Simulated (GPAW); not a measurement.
Records of electronic-structure calculations.

```xyz
16
Lattice="9.000 0.000 0.000 0.000 9.000 0.000 0.000 0.000 34.542" Properties=species:S:1:pos:R:3 subject="A W chain with two B atoms in line: transmission at several levels" method="GPAW LCAO, PAW setups; Landauer transmission from Green's functions with principal layers (ASE), zero bias (and 1 further level or step)" program="GPAW 26.7.0" settings_of_one_run="DZP basis, PBE, grid spacing 0.2 Å, smearing width 0.1 eV, energies (-2, 2, 0.05) eV, broadening 0.0001 eV, 1×1×3 SCF mesh, 10 k-points along the leads, period 11.25 Å, temperature 200 K, bias (0.1, 0.2, 0.5, 1, 1.5, 2) V" cost="6 runs, 22 min in all on 1 thread of Arm Neoverse N1, shared host (the runs of this entry)" notes="The geometry was built from estimated bond lengths and not relaxed, so the numbers describe this model structure. The run had no spin polarisation, so a magnetic state, which chains and small molecules with open shells often have, wasn’t tested. Spin-orbit coupling is left out, which matters for the heavy atoms here. The currents use the zero-bias T(E) throughout, which holds only while the bias is small against the distance to the nearest feature." conductance="2.25 G₀" transmission_at_the_fermi_level_mean_of_the_spins="2.25"
W     4.500    4.500    1.125
W     4.500    4.500    3.375
W     4.500    4.500    5.625
W     4.500    4.500    7.875
W     4.500    4.500   10.125
W     4.500    4.500   12.375
W     4.500    4.500   14.625
B     4.500    4.500   16.496
B     4.500    4.500   18.046
W     4.500    4.500   19.917
W     4.500    4.500   22.167
W     4.500    4.500   24.417
W     4.500    4.500   26.667
W     4.500    4.500   28.917
W     4.500    4.500   31.167
W     4.500    4.500   33.417
```

[Logs are printed without paths, hosts, clocks, repeated set-up lines and the standing remarks that a program may print on its own settings, such as how far it seeks lower states.]

[Hosts, paths, dates, database ids (printed as entryN), source tags and the programs' standing remarks are cut or masked in the printed files.]
